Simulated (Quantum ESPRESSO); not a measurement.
# KMgF3 (Pm-3m): zone-centre phonons, part 4 of 5

Aim: the zone-centre modes of KMgF3 (Pm-3m).

Quantum ESPRESSO 7.5; DFT PBEsol, scalar-relativistic, plane waves, GBRV ultrasoft pseudopotentials.

So far. Step 6 (Zone-centre analysis): The rule also moves an optical mode by 0.9 cm⁻¹. Step 9 (The LO-TO splitting (1 0 0)): The field moves 3 modes; the highest of them now lies at 554 cm⁻¹, where the highest that moved away lay at 464.

### 10. Self-consistent run for the response, volume × 0.94

Bonds stiffen under compression, so frequencies follow the volume; the atoms are not relaxed anew.

File scf.in:

```
&CONTROL
  calculation = 'scf'
  prefix      = 'x'
  outdir      = './tmp'
  pseudo_dir  = './pseudo'
  tprnfor     = .true.
  tstress     = .true.
/
&SYSTEM
  ibrav       = 1
  celldm(1)   = 7.38511935
  nat         = 5
  ntyp        = 3
  ecutwfc     = 55.0
  ecutrho     = 440.0
  occupations = 'fixed'
  nbnd        = 22
/
&ELECTRONS
  conv_thr         = 1.0d-12
  mixing_beta      = 0.7
  electron_maxstep = 100
/
ATOMIC_SPECIES
 K      39.0983  K.upf
 Mg     24.3050  Mg.upf
 F      18.9984  F.upf
ATOMIC_POSITIONS crystal
 K      0.500000000   0.500000000   0.500000000
 Mg     0.000000000   0.000000000   0.000000000
 F      0.500000000   0.000000000   0.000000000
 F      0.000000000   0.500000000   0.000000000
 F      0.000000000   0.000000000   0.500000000
K_POINTS automatic
 8 8 8 0 0 0
```

Command:

```console
> OMP_NUM_THREADS=1 mpirun -n 4 pw.x -nk 4 -in scf.in > scf.out
```

The program printed:

```text
[banners, grids, parts of the stress and lines that vanish by symmetry left out]
[banner, memory and clock lines left out]
Program PWSCF v.7.5

[...]
kinetic-energy cutoff     =      55.0000  Ry
     charge density cutoff     =     440.0000  Ry
     scf convergence threshold =      1.0E-12
[...]
Exchange-correlation= SLA  PW   PSX  PSC
                           (   1   4  10   8   0   0   0)
[...]
48 Sym. Ops., with inversion, found
[...]
number of k points=    35
[...]
End of self-consistent calculation
[...]
highest occupied, lowest unoccupied level (ev):     3.2459   10.8297
!    total energy              =    -328.31142608 Ry
[...]
convergence has been achieved in  13 iterations
[...]
atom    1 type  1   force =     0.00000000    0.00000000    0.00000000
     atom    2 type  2   force =     0.00000000    0.00000000    0.00000000
     atom    3 type  3   force =     0.00000000    0.00000000    0.00000000
     atom    4 type  3   force =     0.00000000    0.00000000    0.00000000
     atom    5 type  3   force =     0.00000000    0.00000000    0.00000000
     Total force =     0.000000     Total SCF correction =     0.000000
[...]
total   stress  (Ry/bohr**3)                   (kbar)     P=       52.27
[...]
XML data file, charge density, pseudopotentials, collected wavefunctions
```

Wall time 20 s (4 MPI ranks of Arm Neoverse V1, shared host); 81 s of CPU time.

This step gave:

- volume per atom: 11.94 Å³
- pressure: 5.227 GPa
- gap on the k-mesh: 7.584 eV

### 11. Zone-centre response, volume × 0.94

It starts from a fresh copy of the ground state of step 10.

File ph.in:

```
phonons
&INPUTPH
  prefix = 'x'
  outdir = './tmp'
  fildyn = 's.dyn'
  tr2_ph = 1.0d-18
  epsil  = .true.
/
0.000000000000 0.000000000000 0.000000000000
```

Command:

```console
> OMP_NUM_THREADS=1 mpirun -n 4 ph.x -nk 4 -in ph.in > ph.out
```

The program printed:

```text
[banners, grids, parts of the stress and lines that vanish by symmetry left out]
[banner, memory and clock lines left out]
Program PHONON v.7.5

[...]
Exchange-correlation= PBESOL
                           (   1   4  10   8   0   0   0)
[...]
kinetic-energy cut-off    =      55.0000  Ry
     charge density cut-off    =     440.0000  Ry
     convergence threshold     =      1.0E-18
[...]
Exchange-correlation= PBESOL
                           (   1   4  10   8   0   0   0)
[...]
q = (   0.0000000   0.0000000   0.0000000 )
     49 Sym.Ops. (with q -> -q+G )
     G cutoff =  607.8662  (  62669 G-vectors)     FFT grid: ( 50, 50, 50)
     G cutoff =  303.9331  (  22119 G-vectors)  smooth grid: ( 36, 36, 36)
     number of k points=    35
[...]
Mode symmetry, O_h (m-3m)  point group:
[...]
Dielectric constant
[...]
End of electric fields calculation
          Dielectric constant in cartesian axis
          (       2.144122307       0.000000000       0.000000000 )
          (       0.000000000       2.144122307       0.000000000 )
          (       0.000000000       0.000000000       2.144122307 )
          Effective charges (d Force / dE) in cartesian axis without acoustic sum rule applied (asr)
           atom    1  K     Mean Z*:        1.19591
      Ex  (        1.19591        0.00000        0.00000 )
      Ey  (        0.00000        1.19591        0.00000 )
      Ez  (        0.00000        0.00000        1.19591 )
           atom    2  Mg    Mean Z*:        1.98484
      Ex  (        1.98484        0.00000        0.00000 )
      Ey  (        0.00000        1.98484        0.00000 )
      Ez  (        0.00000        0.00000        1.98484 )
           atom    3  F     Mean Z*:       -1.05818
      Ex  (       -1.24357        0.00000        0.00000 )
      Ey  (        0.00000       -0.96548        0.00000 )
      Ez  (        0.00000        0.00000       -0.96548 )
           atom    4  F     Mean Z*:       -1.05818
      Ex  (       -0.96548        0.00000        0.00000 )
      Ey  (        0.00000       -1.24357        0.00000 )
      Ez  (        0.00000        0.00000       -0.96548 )
           atom    5  F     Mean Z*:       -1.05818
      Ex  (       -0.96548        0.00000        0.00000 )
      Ey  (        0.00000       -0.96548        0.00000 )
      Ez  (        0.00000        0.00000       -1.24357 )
          Effective charges Sum: Mean:        0.00622
[...]
Effective charges (d Force / dE) in cartesian axis with asr applied:
           atom    1  K     Mean Z*:        1.19467
[...]
atom    2  Mg    Mean Z*:        1.98360
[...]
atom    3  F     Mean Z*:       -1.05942
[...]
atom    4  F     Mean Z*:       -1.05942
[...]
atom    5  F     Mean Z*:       -1.05942
[...]
Representation #   1 modes #   1   2   3
[...]
End of self-consistent calculation
     Convergence has been achieved
     Representation #   2 modes #   4   5   6
[...]
End of self-consistent calculation
     Convergence has been achieved
     Representation #   3 modes #   7   8   9
[...]
End of self-consistent calculation
     Convergence has been achieved
     Representation #   4 modes #  10  11  12
[...]
End of self-consistent calculation
     Convergence has been achieved
     Representation #   5 modes #  13  14  15
[...]
[... iterations left out ...]
      iter #   5   av.it.:  16.1
      thresh= 9.421E-09 alpha_mix =  0.700 |ddv_scf|^2 =  5.632E-17
```

Wall time 12 min (4 MPI ranks).

The run was cut off at its time limit.

### 12. Ground state, volume × 0.97

scf.in: that of step 10 with these lines changed.

```diff
@@ -10,3 +10,3 @@
   ibrav       = 1
-  celldm(1)   = 7.38511935
+  celldm(1)   = 7.46286316
   nat         = 5
```

Command:

```console
> OMP_NUM_THREADS=1 mpirun -n 4 pw.x -nk 4 -in scf.in > scf.out
```

The program printed:

```text
[banners, grids, parts of the stress and lines that vanish by symmetry left out]
[banner, memory and clock lines left out]
Program PWSCF v.7.5

[...]
kinetic-energy cutoff     =      55.0000  Ry
     charge density cutoff     =     440.0000  Ry
     scf convergence threshold =      1.0E-12
[...]
Exchange-correlation= SLA  PW   PSX  PSC
                           (   1   4  10   8   0   0   0)
[...]
48 Sym. Ops., with inversion, found
[...]
number of k points=    35
[...]
End of self-consistent calculation
[...]
highest occupied, lowest unoccupied level (ev):     2.9359   10.2758
!    total energy              =    -328.31477720 Ry
[...]
convergence has been achieved in  12 iterations
[...]
atom    1 type  1   force =     0.00000000    0.00000000    0.00000000
     atom    2 type  2   force =     0.00000000    0.00000000    0.00000000
     atom    3 type  3   force =     0.00000000    0.00000000    0.00000000
     atom    4 type  3   force =     0.00000000    0.00000000    0.00000000
     atom    5 type  3   force =     0.00000000    0.00000000    0.00000000
     Total force =     0.000000     Total SCF correction =     0.000000
[...]
total   stress  (Ry/bohr**3)                   (kbar)     P=       24.28
[...]
XML data file, charge density, pseudopotentials, collected wavefunctions
```

Wall time 20 s (4 MPI ranks); 78 s of CPU time.

Read from the output:

* volume per atom: 12.32 Å³
* pressure: 2.428 GPa
* gap on the k-mesh: 7.340 eV

### 13. Zone-centre response, volume × 0.97

It starts from a fresh copy of the ground state of step 12.

ph.in is that of step 11.

Command:

```console
> OMP_NUM_THREADS=1 mpirun -n 4 ph.x -nk 4 -in ph.in > ph.out
```

The program printed:

```text
[banners, grids, parts of the stress and lines that vanish by symmetry left out]
[banner, memory and clock lines left out]
Program PHONON v.7.5

[...]
Exchange-correlation= PBESOL
                           (   1   4  10   8   0   0   0)
[...]
kinetic-energy cut-off    =      55.0000  Ry
     charge density cut-off    =     440.0000  Ry
     convergence threshold     =      1.0E-18
[...]
Exchange-correlation= PBESOL
                           (   1   4  10   8   0   0   0)
[...]
q = (   0.0000000   0.0000000   0.0000000 )
     49 Sym.Ops. (with q -> -q+G )
     G cutoff =  620.7317  (  64589 G-vectors)     FFT grid: ( 50, 50, 50)
     G cutoff =  310.3658  (  22983 G-vectors)  smooth grid: ( 36, 36, 36)
     number of k points=    35
[...]
Mode symmetry, O_h (m-3m)  point group:
[...]
Dielectric constant
[...]
End of electric fields calculation
          Dielectric constant in cartesian axis
[...]
freq (    2) =      -0.335185 [THz] =     -11.180581 [cm-1]
     freq (    3) =      -0.335185 [THz] =     -11.180581 [cm-1]
     freq (    4) =       4.649132 [THz] =     155.078342 [cm-1]
     freq (    5) =       4.649132 [THz] =     155.078342 [cm-1]
     freq (    6) =       4.649132 [THz] =     155.078342 [cm-1]
     freq (    7) =       5.577068 [THz] =     186.030947 [cm-1]
     freq (    8) =       5.577068 [THz] =     186.030947 [cm-1]
     freq (    9) =       5.577068 [THz] =     186.030947 [cm-1]
     freq (   10) =       8.506848 [THz] =     283.757906 [cm-1]
     freq (   11) =       8.506848 [THz] =     283.757906 [cm-1]
     freq (   12) =       8.506848 [THz] =     283.757906 [cm-1]
     freq (   13) =      14.925815 [THz] =     497.871587 [cm-1]
     freq (   14) =      14.925815 [THz] =     497.871587 [cm-1]
     freq (   15) =      14.925815 [THz] =     497.871587 [cm-1]
[...]
Mode symmetry, O_h (m-3m)  point group:
     freq (   1-   3) =        -11.2  [cm-1]   --> T_1u G_15  G_4- I
     freq (   4-   6) =        155.1  [cm-1]   --> T_1u G_15  G_4- I
     freq (   7-   9) =        186.0  [cm-1]   --> T_2u G_25  G_5-
     freq (  10-  12) =        283.8  [cm-1]   --> T_1u G_15  G_4- I
     freq (  13-  15) =        497.9  [cm-1]   --> T_1u G_15  G_4- I
```

Run time: 12 min. Hardware: 4 MPI ranks; 49 min of CPU time.

Numbers from this step:

```
miss of the charge sum rule                                       : 0.006100 e
largest acoustic frequency at the zone centre before the sum rule : -11.18 cm⁻¹
highest optical zone-centre mode (no LO-TO term)                  : 497.9 cm⁻¹
lowest optical zone-centre mode                                   : 155.1 cm⁻¹
mean high-frequency dielectric constant                           : 2.128
largest Born charge in size (third of the trace)                  : 1.994 e
```

Born charge (rows field, columns displacement), before the sum rule (e), principal values of the symmetric part by kind of site:

```
atom  atoms with these values    low  middle   high   mean
  K1                        1   1.19    1.19   1.19   1.19
 Mg2                        1   1.99    1.99   1.99   1.99
  F3                        3  -1.26   -0.96  -0.96  -1.06
```

In full for F3:

```
-1.26  0.00  0.00
 0.00 -0.96  0.00
 0.00  0.00 -0.96
```

The highest optical mode without the LO-TO term lies at 497.9 cm⁻¹, and the lowest at 155.1 cm⁻¹.

### 14. Self-consistent run for the response, volume × 1.03

scf.in: that of step 12 with these lines changed.

```diff
@@ -10,3 +10,3 @@
   ibrav       = 1
-  celldm(1)   = 7.46286316
+  celldm(1)   = 7.6136687
   nat         = 5
```

Command:

```console
> OMP_NUM_THREADS=1 mpirun -n 4 pw.x -nk 4 -in scf.in > scf.out
```

The program printed:

```text
[banners, grids, parts of the stress and lines that vanish by symmetry left out]
[banner, memory and clock lines left out]
Program PWSCF v.7.5

[...]
kinetic-energy cutoff     =      55.0000  Ry
     charge density cutoff     =     440.0000  Ry
     scf convergence threshold =      1.0E-12
[...]
Exchange-correlation= SLA  PW   PSX  PSC
                           (   1   4  10   8   0   0   0)
[...]
48 Sym. Ops., with inversion, found
[...]
number of k points=    35
[...]
End of self-consistent calculation
[...]
highest occupied, lowest unoccupied level (ev):     2.3753    9.2751
!    total energy              =    -328.31505468 Ry
[...]
convergence has been achieved in  11 iterations
[...]
atom    1 type  1   force =     0.00000000    0.00000000    0.00000000
     atom    2 type  2   force =     0.00000000    0.00000000    0.00000000
     atom    3 type  3   force =     0.00000000    0.00000000    0.00000000
     atom    4 type  3   force =     0.00000000    0.00000000    0.00000000
     atom    5 type  3   force =     0.00000000    0.00000000    0.00000000
     Total force =     0.000000     Total SCF correction =     0.000000
[...]
total   stress  (Ry/bohr**3)                   (kbar)     P=      -19.51
[...]
XML data file, charge density, pseudopotentials, collected wavefunctions
```

Wall time 20 s (4 MPI ranks); 79 s of CPU time.

Numbers from this step:

* volume per atom: 13.08 Å³
* pressure: -1.951 GPa
* gap on the k-mesh: 6.900 eV

### 15. Zone-centre response, volume × 1.03

It starts from a fresh copy of the ground state of step 14.

ph.in is that of step 13.

Command:

```console
> OMP_NUM_THREADS=1 mpirun -n 4 ph.x -nk 4 -in ph.in > ph.out
```

The program printed:

```text
[banners, grids, parts of the stress and lines that vanish by symmetry left out]
[banner, memory and clock lines left out]
Program PHONON v.7.5

[...]
Exchange-correlation= PBESOL
                           (   1   4  10   8   0   0   0)
[...]
kinetic-energy cut-off    =      55.0000  Ry
     charge density cut-off    =     440.0000  Ry
     convergence threshold     =      1.0E-18
[...]
Exchange-correlation= PBESOL
                           (   1   4  10   8   0   0   0)
[...]
q = (   0.0000000   0.0000000   0.0000000 )
     49 Sym.Ops. (with q -> -q+G )
     G cutoff =  646.0720  (  68891 G-vectors)     FFT grid: ( 54, 54, 54)
     G cutoff =  323.0360  (  24303 G-vectors)  smooth grid: ( 36, 36, 36)
     number of k points=    35
[...]
Mode symmetry, O_h (m-3m)  point group:
[...]
Dielectric constant
[...]
End of electric fields calculation
          Dielectric constant in cartesian axis
[...]
freq (    2) =      -0.512906 [THz] =     -17.108700 [cm-1]
     freq (    3) =      -0.512906 [THz] =     -17.108700 [cm-1]
     freq (    4) =       3.938745 [THz] =     131.382407 [cm-1]
     freq (    5) =       3.938745 [THz] =     131.382407 [cm-1]
     freq (    6) =       3.938745 [THz] =     131.382407 [cm-1]
     freq (    7) =       5.288208 [THz] =     176.395648 [cm-1]
     freq (    8) =       5.288208 [THz] =     176.395648 [cm-1]
     freq (    9) =       5.288208 [THz] =     176.395648 [cm-1]
     freq (   10) =       8.362202 [THz] =     278.933039 [cm-1]
     freq (   11) =       8.362202 [THz] =     278.933039 [cm-1]
     freq (   12) =       8.362202 [THz] =     278.933039 [cm-1]
     freq (   13) =      12.890807 [THz] =     429.991028 [cm-1]
     freq (   14) =      12.890807 [THz] =     429.991028 [cm-1]
     freq (   15) =      12.890807 [THz] =     429.991028 [cm-1]
[...]
Mode symmetry, O_h (m-3m)  point group:
     freq (   1-   3) =        -17.1  [cm-1]   --> T_1u G_15  G_4- I
     freq (   4-   6) =        131.4  [cm-1]   --> T_1u G_15  G_4- I
     freq (   7-   9) =        176.4  [cm-1]   --> T_2u G_25  G_5-
     freq (  10-  12) =        278.9  [cm-1]   --> T_1u G_15  G_4- I
     freq (  13-  15) =        430.0  [cm-1]   --> T_1u G_15  G_4- I
```

Run time: 13 min. Hardware: 4 MPI ranks; 51 min of CPU time.

This step gave:

- miss of the charge sum rule: 0.005790 e
- largest acoustic frequency at the zone centre before the sum rule: -17.11 cm⁻¹
- highest optical zone-centre mode (no LO-TO term): 430.0 cm⁻¹
- lowest optical zone-centre mode: 131.4 cm⁻¹
- mean high-frequency dielectric constant: 2.099
- largest Born charge in size (third of the trace): 2.013 e

Born charge (rows field, columns displacement), before the sum rule (e), principal values of the symmetric part by kind of site:

```
atom  atoms with these values    low  middle   high   mean
  K1                        1   1.19    1.19   1.19   1.19
 Mg2                        1   2.01    2.01   2.01   2.01
  F3                        3  -1.28   -0.95  -0.95  -1.06
```

In full for F3:

```
-1.28  0.00  0.00
 0.00 -0.95  0.00
 0.00  0.00 -0.95
```

The highest optical mode without the LO-TO term lies at 430.0 cm⁻¹, -67.9 from the run before, and the lowest at 131.4 cm⁻¹.

(Part 4 of 5 ends here.)

[Host names and launcher messages were left out of these logs when they were recorded.]

[Logs are printed without paths, hosts, clocks, repeated set-up lines and the standing remarks that a program may print on its own settings, such as how far it seeks lower states.]

[Hosts, paths, dates, database ids (printed as entryN), source tags and the programs' standing remarks are cut or masked in the printed files.]
